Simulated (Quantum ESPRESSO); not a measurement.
# CO2 (invented, CdI2 type): deformation potentials from strained cells, part 2 of 3

Aim: how do the band edges of CO2 (invented, CdI2 type) move and split under small strains? The cell was relaxed beforehand at this level; its volume lies 15.8 % over that of the starting entry.

Quantum ESPRESSO 7.5; DFT PBEsol, scalar-relativistic, plane waves, GBRV ultrasoft pseudopotentials.

So far. Step 2 (Ground state): At this level the gap is 4.79 eV on the k-mesh of the self-consistent run, which can miss the band edges. Step 3 (Effective masses): The refined gap is 4.781 eV, 8 meV under the value on the ground-state mesh, which misses an extremum.

## 8. Ground state of the strained cell: along x, +1 %

A stretch along x gives the potentials and stresses for that axis.

The cell differs from the one that the last finished run ended in (a 2.325 → 2.372 Å, b 2.325 → 2.354 Å, c 5.053 → 5.104 Å, γ 120.0 → 120.2°).

File relax.in:

```
&CONTROL
  calculation   = 'relax'
  prefix        = 'x'
  outdir        = './tmp'
  pseudo_dir    = './pseudo'
  tprnfor       = .true.
  tstress       = .true.
  forc_conv_thr = 1.5d-04
  etot_conv_thr = 1.0d-06
  nstep         = 40
/
&SYSTEM
  ibrav       = 0
  nat         = 3
  ntyp        = 2
  ecutwfc     = 45.0
  ecutrho     = 270.0
  occupations = 'fixed'
  nbnd        = 10
/
&ELECTRONS
  conv_thr         = 1.0d-10
  mixing_beta      = 0.7
  electron_maxstep = 100
/
&IONS
/
ATOMIC_SPECIES
 C      12.0110  C.upf
 O      15.9990  O.upf
CELL_PARAMETERS angstrom
     2.371551166    0.000000000    0.000000000
    -1.185775583    2.033488669    0.000000000
     0.000000000    0.000000000    5.103641151
ATOMIC_POSITIONS crystal
 C      0.000000000   0.000000000   0.000000000
 O      0.333333333   0.666666667   0.171556534
 O      0.666666667   0.333333333   0.828443466
K_POINTS automatic
 9 9 4 0 0 0
```

Run with:

```
> OMP_NUM_THREADS=1 mpirun -n 4 pw.x -nk 4 -in relax.in > relax.out
```

Log:

```text
[banner, memory and clock lines left out]
Program PWSCF v.7.5

     Message from routine setup:
     using ibrav=0 with symmetry is DISCOURAGED, use correct ibrav instead

     G-vector sticks info

     bravais-lattice index     =            0
     lattice parameter (alat)  =       4.4816  a.u.
     unit-cell volume          =     166.0929 (a.u.)^3
     number of atoms/cell      =            3
     number of atomic types    =            2
     number of electrons       =        16.00
[...]
bfgs converged in   6 scf cycles and   5 bfgs steps
     (criteria: energy <  1.0E-06 Ry, force <  1.5E-04 Ry/Bohr)

     End of BFGS Geometry Optimization

     Final energy             =     -75.5830181237 Ry

     File ./tmp/x.bfgs deleted, as requested
Begin final coordinates

ATOMIC_POSITIONS (crystal)
[...]
O                0.3304993172        0.6609986354        0.1713613784
O                0.6695006828        0.3390013646        0.8286386216
End final coordinates

     XML data file, charge density, pseudopotentials, collected wavefunctions
[key lines of the parts left out:]
!    total energy              =     -75.58301812 Ry
convergence has been achieved in   5 iterations
```

Run time: 12 s. Hardware: 4 MPI ranks of Arm Neoverse V2, shared host; peak memory 0.16 GiB; 46 s of CPU time.

Step by step:

| step | energy less that of the first step (eV) | largest force (eV/Å) |
| --- | --- | --- |
| 1 | 0.0000 | 0.1341 |
| 2 | -0.0006 | 0.0983 |
| 3 | -0.0011 | 0.0646 |
| 4 | -0.0015 | 0.0172 |
| 5 | -0.0015 | 0.0033 |
| 6 | -0.0015 | 0.0008 |

The atoms that moved most (Å):

| atom | dx | dy | dz | length |
| --- | --- | --- | --- | --- |
| O3 | 0.000 | 0.012 | 0.001 | 0.012 |
| O2 | 0.000 | -0.012 | -0.001 | 0.012 |

Final coordinates:

```
CELL_PARAMETERS angstrom
2.37155 0.00000 0.00000
-1.18578 2.03349 0.00000
0.00000 0.00000 5.10364
ATOMIC_POSITIONS crystal
C 0.00000 0.00000 0.00000
O 0.33050 0.66100 0.17136
O 0.66950 0.33900 0.82864
```

The relaxation ends 0.5 meV an atom lower, with a largest force of 7.8e-4 eV/Å.

## 9. Strained cell: along x, +1 %

File bands.in:

```
&CONTROL
  verbosity = 'high'
  calculation   = 'bands'
  prefix        = 'x'
  outdir        = './tmp'
  pseudo_dir    = './pseudo'
/
&SYSTEM
  nbnd = 14
  ibrav       = 0
  nat         = 3
  ntyp        = 2
  ecutwfc     = 45.0
  ecutrho     = 270.0
  occupations = 'fixed'
/
&ELECTRONS
  diago_full_acc = .true.
  diago_thr_init = 1.0d-9
  conv_thr         = 1.0d-10
  mixing_beta      = 0.7
  electron_maxstep = 100
/
ATOMIC_SPECIES
 C      12.0110  C.upf
 O      15.9990  O.upf
CELL_PARAMETERS angstrom
     2.371551166    0.000000000    0.000000000
    -1.185775583    2.033488669    0.000000000
     0.000000000    0.000000000    5.103641151
ATOMIC_POSITIONS crystal
 C      0.000000000   0.000000000   0.000000000
 O      0.330499317   0.660998635   0.171361378
 O      0.669500683   0.339001365   0.828638622
K_POINTS crystal
 6
   0.500000000  0.500000000  0.000000000 1
   0.000000000  0.500000000  0.000000000 1
   0.500000000  0.000000000  0.000000000 1
  -0.186889130  0.186889130  0.111678561 1
   0.000000000 -0.186889130  0.111678561 1
  -0.186889130  0.000000000 -0.111678561 1
```

Run with:

```
> OMP_NUM_THREADS=1 mpirun -n 4 pw.x -nk 4 -in bands.in > bands.out
```

Log:

```text
[banner, memory and clock lines left out]
Program PWSCF v.7.5

     Atomic positions and unit cell read from directory:
     ./tmp/x.save/

     Message from routine setup:
     using ibrav=0 with symmetry is DISCOURAGED, use correct ibrav instead

     G-vector sticks info

     bravais-lattice index     =            0
     lattice parameter (alat)  =       4.4816  a.u.
     unit-cell volume          =     166.0929 (a.u.)^3
     number of atoms/cell      =            3
     number of atomic types    =            2
     number of electrons       =        16.00
[...]
k = 0.5000 0.2916 0.0000 (   852 PWs)   bands (ev):

   -15.1267 -13.4634  -6.5940  -4.4446  -1.0081   1.3112   3.8640   4.1195
     9.2733  12.7231  14.5084  15.9379  20.2147  22.2764

          k =-0.1869 0.1090 0.0519 (   847 PWs)   bands (ev):

   -19.0898 -13.8243  -2.0712  -1.0628   1.0330   2.0050   3.8848   4.5091
    10.7018  12.2329  12.9073  13.3130  16.9763  24.8386

     [... levels at further points cut ...]
          k =-0.1869-0.1090-0.0519 (   847 PWs)   bands (ev):

   -19.0898 -13.8243  -2.0712  -1.0628   1.0330   2.0050   3.8848   4.5091
    10.7018  12.2329  12.9073  13.3130  16.9763  24.8386

     XML data file, pseudopotentials, collected wavefunctions
```

The job ended after 0.92 s (4 MPI ranks; peak memory 0.16 GiB; 3.4 s of CPU time).

From the highest filled level of the list; bands 1 to 8 are filled. Levels at the listed points:

| k1 | k2 | k3 | band 6 (eV) | band 7 (eV) | band 8 (eV) | band 9 (eV) | band 10 (eV) | band 11 (eV) |
| --- | --- | --- | --- | --- | --- | --- | --- | --- |
| 0.5 | 0.5 | 0 | -3.198 | -0.6451 | -0.3896 | 4.764 | 8.214 | 9.999 |
| 0 | 0.5 | 0 | -3.276 | -0.5842 | -0.4576 | 4.695 | 8.099 | 9.84 |
| 0.5 | 0 | 0 | -3.198 | -0.6451 | -0.3896 | 4.764 | 8.214 | 9.999 |
| -0.1869 | 0.1869 | 0.1117 | -2.504 | -0.6244 | 0 | 6.193 | 7.724 | 8.398 |
| 0 | -0.1869 | 0.1117 | -2.559 | -0.6605 | -1.00e-4 | 6.164 | 7.75 | 8.095 |
| -0.1869 | 0 | -0.1117 | -2.504 | -0.6244 | 0 | 6.193 | 7.724 | 8.398 |

## 10. Ground state of the strained cell: along x, -1 %

The same strain reversed: the difference of the two runs gives the linear term.

The cell differs from the one that the last finished run ended in (a 2.372 → 2.325 Å, b 2.354 → 2.342 Å, γ 120.2 → 119.8°).

relax.in: that of step 8 with these lines changed.

```diff
@@ -31,4 +31,4 @@
 CELL_PARAMETERS angstrom
-     2.371551166    0.000000000    0.000000000
-    -1.185775583    2.033488669    0.000000000
+     2.324589757    0.000000000    0.000000000
+    -1.162294878    2.033488669    0.000000000
      0.000000000    0.000000000    5.103641151
```

Run with:

```
> OMP_NUM_THREADS=1 mpirun -n 4 pw.x -nk 4 -in relax.in > relax.out
```

Log:

```text
[banner, memory and clock lines left out]
Program PWSCF v.7.5

     Message from routine setup:
     using ibrav=0 with symmetry is DISCOURAGED, use correct ibrav instead

     G-vector sticks info

     bravais-lattice index     =            0
     lattice parameter (alat)  =       4.3928  a.u.
     unit-cell volume          =     162.8039 (a.u.)^3
     number of atoms/cell      =            3
     number of atomic types    =            2
     number of electrons       =        16.00
[...]
bfgs converged in   5 scf cycles and   4 bfgs steps
     (criteria: energy <  1.0E-06 Ry, force <  1.5E-04 Ry/Bohr)

     End of BFGS Geometry Optimization

     Final energy             =     -75.5829519051 Ry

     File ./tmp/x.bfgs deleted, as requested
Begin final coordinates

ATOMIC_POSITIONS (crystal)
[...]
O                0.3359814063        0.6719628135        0.1717326434
O                0.6640185937        0.3280371865        0.8282673566
End final coordinates

     XML data file, charge density, pseudopotentials, collected wavefunctions
[key lines of the parts left out:]
!    total energy              =     -75.58295191 Ry
convergence has been achieved in   6 iterations
```

Run time: 9.8 s. Hardware: 4 MPI ranks; peak memory 0.16 GiB; 39 s of CPU time.

Relaxation path:

| step | energy less that of the first step (eV) | largest force (eV/Å) |
| --- | --- | --- |
| 1 | 0.0000 | 0.1300 |
| 2 | -0.0006 | 0.0955 |
| 3 | -0.0011 | 0.0617 |
| 4 | -0.0014 | 0.0105 |
| 5 | -0.0014 | 0.0006 |

The atoms that moved most (Å):

| atom | dx | dy | dz | length |
| --- | --- | --- | --- | --- |
| O3 | 0.000 | -0.011 | -0.001 | 0.011 |
| O2 | 0.000 | 0.011 | 0.001 | 0.011 |

Final coordinates:

```
C O
1.0
     2.32459    0.00000    0.00000
    -1.16229    2.03349    0.00000
     0.00000    0.00000    5.10364
C O
1 2
Cartesian
  0.0000 0.0000 0.0000
  0.0000 1.3664 0.8765
  1.1623 0.6671 4.2272
```

The relaxation ends 0.5 meV an atom lower, with a largest force of 5.6e-4 eV/Å.

## 11. Strained cell: along x, -1 %

bands.in: that of step 9 with these lines changed.

```diff
@@ -27,4 +27,4 @@
 CELL_PARAMETERS angstrom
-     2.371551166    0.000000000    0.000000000
-    -1.185775583    2.033488669    0.000000000
+     2.324589757    0.000000000    0.000000000
+    -1.162294878    2.033488669    0.000000000
      0.000000000    0.000000000    5.103641151
@@ -32,4 +32,4 @@
  C      0.000000000   0.000000000   0.000000000
- O      0.330499317   0.660998635   0.171361378
- O      0.669500683   0.339001365   0.828638622
+ O      0.335981406   0.671962814   0.171732643
+ O      0.664018594   0.328037186   0.828267357
 K_POINTS crystal
```

Run with:

```
> OMP_NUM_THREADS=1 mpirun -n 4 pw.x -nk 4 -in bands.in > bands.out
```

Log:

```text
[banner, memory and clock lines left out]
Program PWSCF v.7.5

     Atomic positions and unit cell read from directory:
     ./tmp/x.save/

     Message from routine setup:
     using ibrav=0 with symmetry is DISCOURAGED, use correct ibrav instead

     G-vector sticks info

     bravais-lattice index     =            0
     lattice parameter (alat)  =       4.3928  a.u.
     unit-cell volume          =     162.8039 (a.u.)^3
     number of atoms/cell      =            3
     number of atomic types    =            2
     number of electrons       =        16.00
[...]
k = 0.5000 0.2858 0.0000 (   832 PWs)   bands (ev):

   -15.0453 -13.1059  -6.6050  -4.3468  -0.8549   1.4286   4.1074   4.3378
     9.6235  13.0713  14.8233  16.5448  20.4917  22.8203

          k =-0.1869 0.1068 0.0509 (   830 PWs)   bands (ev):

   -19.1042 -13.7430  -1.8591  -0.8801   1.3025   2.2313   4.0140   4.8158
    11.1026  12.7459  13.2057  13.9971  17.3742  25.1524

     [... levels at further points cut ...]
          k =-0.1869-0.1068-0.0509 (   830 PWs)   bands (ev):

   -19.1042 -13.7430  -1.8591  -0.8801   1.3025   2.2313   4.0140   4.8158
    11.1026  12.7459  13.2057  13.9971  17.3742  25.1524

     XML data file, pseudopotentials, collected wavefunctions
```

The job ended after 0.92 s (4 MPI ranks; peak memory 0.16 GiB).

From the highest filled level of the list; bands 1 to 8 are filled. Levels at the listed points:

| k1 | k2 | k3 | band 6 (eV) | band 7 (eV) | band 8 (eV) | band 9 (eV) | band 10 (eV) | band 11 (eV) |
| --- | --- | --- | --- | --- | --- | --- | --- | --- |
| 0.5 | 0.5 | 0 | -3.398 | -0.7197 | -0.4893 | 4.796 | 8.244 | 9.996 |
| 0 | 0.5 | 0 | -3.34 | -0.7791 | -0.417 | 4.885 | 8.448 | 10.09 |
| 0.5 | 0 | 0 | -3.398 | -0.7197 | -0.4893 | 4.796 | 8.244 | 9.996 |
| -0.1869 | 0.1869 | 0.1117 | -2.596 | -0.813 | -0.0113 | 6.276 | 7.919 | 8.379 |
| 0 | -0.1869 | 0.1117 | -2.559 | -0.7771 | 0 | 6.322 | 8.079 | 8.492 |
| -0.1869 | 0 | -0.1117 | -2.596 | -0.813 | -0.0113 | 6.276 | 7.919 | 8.379 |

## 12. Ground state of the strained cell: along z, +1 %

A stretch along z gives the potentials and stresses for that axis.

The cell differs from the one that the last finished run ended in (a 2.325 → 2.348 Å, b 2.342 → 2.348 Å, c 5.104 → 5.155 Å, γ 119.8 → 120.0°).

relax.in: that of step 10 with these lines changed.

```diff
@@ -31,5 +31,5 @@
 CELL_PARAMETERS angstrom
-     2.324589757    0.000000000    0.000000000
-    -1.162294878    2.033488669    0.000000000
-     0.000000000    0.000000000    5.103641151
+     2.348070461    0.000000000    0.000000000
+    -1.174035231    2.033488669    0.000000000
+     0.000000000    0.000000000    5.154677563
 ATOMIC_POSITIONS crystal
```

Run with:

```
> OMP_NUM_THREADS=1 mpirun -n 4 pw.x -nk 4 -in relax.in > relax.out
```

Log:

```text
[banner, memory and clock lines left out]
Program PWSCF v.7.5

     Message from routine setup:
     using ibrav=0 with symmetry is DISCOURAGED, use correct ibrav instead

     G-vector sticks info

     bravais-lattice index     =            0
     lattice parameter (alat)  =       4.4372  a.u.
     unit-cell volume          =     166.0929 (a.u.)^3
     number of atoms/cell      =            3
     number of atomic types    =            2
     number of electrons       =        16.00
[...]
bfgs converged in   4 scf cycles and   3 bfgs steps
     (criteria: energy <  1.0E-06 Ry, force <  1.5E-04 Ry/Bohr)

     End of BFGS Geometry Optimization

     Final energy             =     -75.5832490331 Ry

     File ./tmp/x.bfgs deleted, as requested
Begin final coordinates

ATOMIC_POSITIONS (crystal)
[...]
O                0.3333333330        0.6666666670        0.1698479053
O                0.6666666670        0.3333333330        0.8301520947
End final coordinates

     XML data file, charge density, pseudopotentials, collected wavefunctions
[key lines of the parts left out:]
!    total energy              =     -75.58324903 Ry
convergence has been achieved in   4 iterations
```

Run time: 4.4 s. Hardware: 4 MPI ranks; peak memory 0.16 GiB; 17 s of CPU time.

The relaxation ends 1.1 meV an atom lower, with a largest force of 1.2e-4 eV/Å.

## 13. Strained cell: along z, +1 %

bands.in: that of step 11 with these lines changed.

```diff
@@ -27,9 +27,9 @@
 CELL_PARAMETERS angstrom
-     2.324589757    0.000000000    0.000000000
-    -1.162294878    2.033488669    0.000000000
-     0.000000000    0.000000000    5.103641151
+     2.348070461    0.000000000    0.000000000
+    -1.174035231    2.033488669    0.000000000
+     0.000000000    0.000000000    5.154677563
 ATOMIC_POSITIONS crystal
  C      0.000000000   0.000000000   0.000000000
- O      0.335981406   0.671962814   0.171732643
- O      0.664018594   0.328037186   0.828267357
+ O      0.333333333   0.666666667   0.169847905
+ O      0.666666667   0.333333333   0.830152095
 K_POINTS crystal
```

Run with:

```
> OMP_NUM_THREADS=1 mpirun -n 4 pw.x -nk 4 -in bands.in > bands.out
```

Log:

```text
[banner, memory and clock lines left out]
Program PWSCF v.7.5

     Atomic positions and unit cell read from directory:
     ./tmp/x.save/

     Message from routine setup:
     using ibrav=0 with symmetry is DISCOURAGED, use correct ibrav instead

     G-vector sticks info

     bravais-lattice index     =            0
     lattice parameter (alat)  =       4.4372  a.u.
     unit-cell volume          =     166.0929 (a.u.)^3
     number of atoms/cell      =            3
     number of atomic types    =            2
     number of electrons       =        16.00
[...]
k = 0.5000 0.2887 0.0000 (   848 PWs)   bands (ev):

   -15.2182 -13.4163  -6.7370  -4.5277  -1.0638   1.2379   3.8568   4.0926
     9.3115  12.8056  14.4961  16.0922  20.2147  22.3417

          k =-0.1869 0.1079 0.0509 (   849 PWs)   bands (ev):

   -19.2278 -13.9156  -2.0916  -1.0996   1.0376   1.9804   3.7979   4.5289
    10.7817  12.4385  12.8282  13.5017  16.9182  24.8387

     [... levels at further points cut ...]
          k =-0.1869-0.1079-0.0509 (   849 PWs)   bands (ev):

   -19.2278 -13.9156  -2.0916  -1.0996   1.0376   1.9804   3.7979   4.5289
    10.7817  12.4385  12.8282  13.5017  16.9182  24.8387

     XML data file, pseudopotentials, collected wavefunctions
```

Elapsed: 0.91 s, on 4 MPI ranks; peak memory 0.16 GiB.

From the highest filled level of the list; bands 1 to 8 are filled. Levels at the listed points:

| k1 | k2 | k3 | band 6 (eV) | band 7 (eV) | band 8 (eV) | band 9 (eV) | band 10 (eV) | band 11 (eV) |
| --- | --- | --- | --- | --- | --- | --- | --- | --- |
| 0.5 | 0.5 | 0 | -3.291 | -0.6721 | -0.4363 | 4.783 | 8.277 | 9.967 |
| 0 | 0.5 | 0 | -3.291 | -0.6721 | -0.4363 | 4.783 | 8.277 | 9.967 |
| 0.5 | 0 | 0 | -3.291 | -0.6721 | -0.4363 | 4.783 | 8.277 | 9.967 |
| -0.1869 | 0.1869 | 0.1117 | -2.549 | -0.731 | 0 | 6.253 | 7.91 | 8.299 |
| 0 | -0.1869 | 0.1117 | -2.549 | -0.731 | 0 | 6.253 | 7.91 | 8.299 |
| -0.1869 | 0 | -0.1117 | -2.549 | -0.731 | 0 | 6.253 | 7.91 | 8.299 |

## 14. Ground state of the strained cell: along z, -1 %

The same strain reversed: the difference of the two runs gives the linear term.

The cell differs from the one that the last finished run ended in (c 5.155 → 5.053 Å).

relax.in: that of step 12 with these lines changed.

```diff
@@ -33,3 +33,3 @@
     -1.174035231    2.033488669    0.000000000
-     0.000000000    0.000000000    5.154677563
+     0.000000000    0.000000000    5.052604739
 ATOMIC_POSITIONS crystal
```

Run with:

```
> OMP_NUM_THREADS=1 mpirun -n 4 pw.x -nk 4 -in relax.in > relax.out
```

Log:

```text
[banner, memory and clock lines left out]
Program PWSCF v.7.5

     Message from routine setup:
     using ibrav=0 with symmetry is DISCOURAGED, use correct ibrav instead

     G-vector sticks info

     bravais-lattice index     =            0
     lattice parameter (alat)  =       4.4372  a.u.
     unit-cell volume          =     162.8039 (a.u.)^3
     number of atoms/cell      =            3
     number of atomic types    =            2
     number of electrons       =        16.00
[...]
bfgs converged in   4 scf cycles and   3 bfgs steps
     (criteria: energy <  1.0E-06 Ry, force <  1.5E-04 Ry/Bohr)

     End of BFGS Geometry Optimization

     Final energy             =     -75.5831751390 Ry

     File ./tmp/x.bfgs deleted, as requested
Begin final coordinates

ATOMIC_POSITIONS (crystal)
[...]
O                0.3333333330        0.6666666670        0.1732659044
O                0.6666666670        0.3333333330        0.8267340956
End final coordinates

     XML data file, charge density, pseudopotentials, collected wavefunctions
[key lines of the parts left out:]
!    total energy              =     -75.58317514 Ry
convergence has been achieved in   4 iterations
```

Run time: 4.3 s. Hardware: 4 MPI ranks; peak memory 0.16 GiB.

The relaxation ends 1.0 meV an atom lower, with a largest force of 4.1e-5 eV/Å.

[end of part 2 of 3]

[Launcher and loader lines and one remark on files are left out of these logs.]

[Logs are printed without paths, hosts, clocks, repeated set-up lines and the standing remarks that a program may print on its own settings, such as how far it seeks lower states.]

[Hosts, paths, dates, database ids (printed as entryN), source tags and the programs' standing remarks are cut or masked in the printed files.]
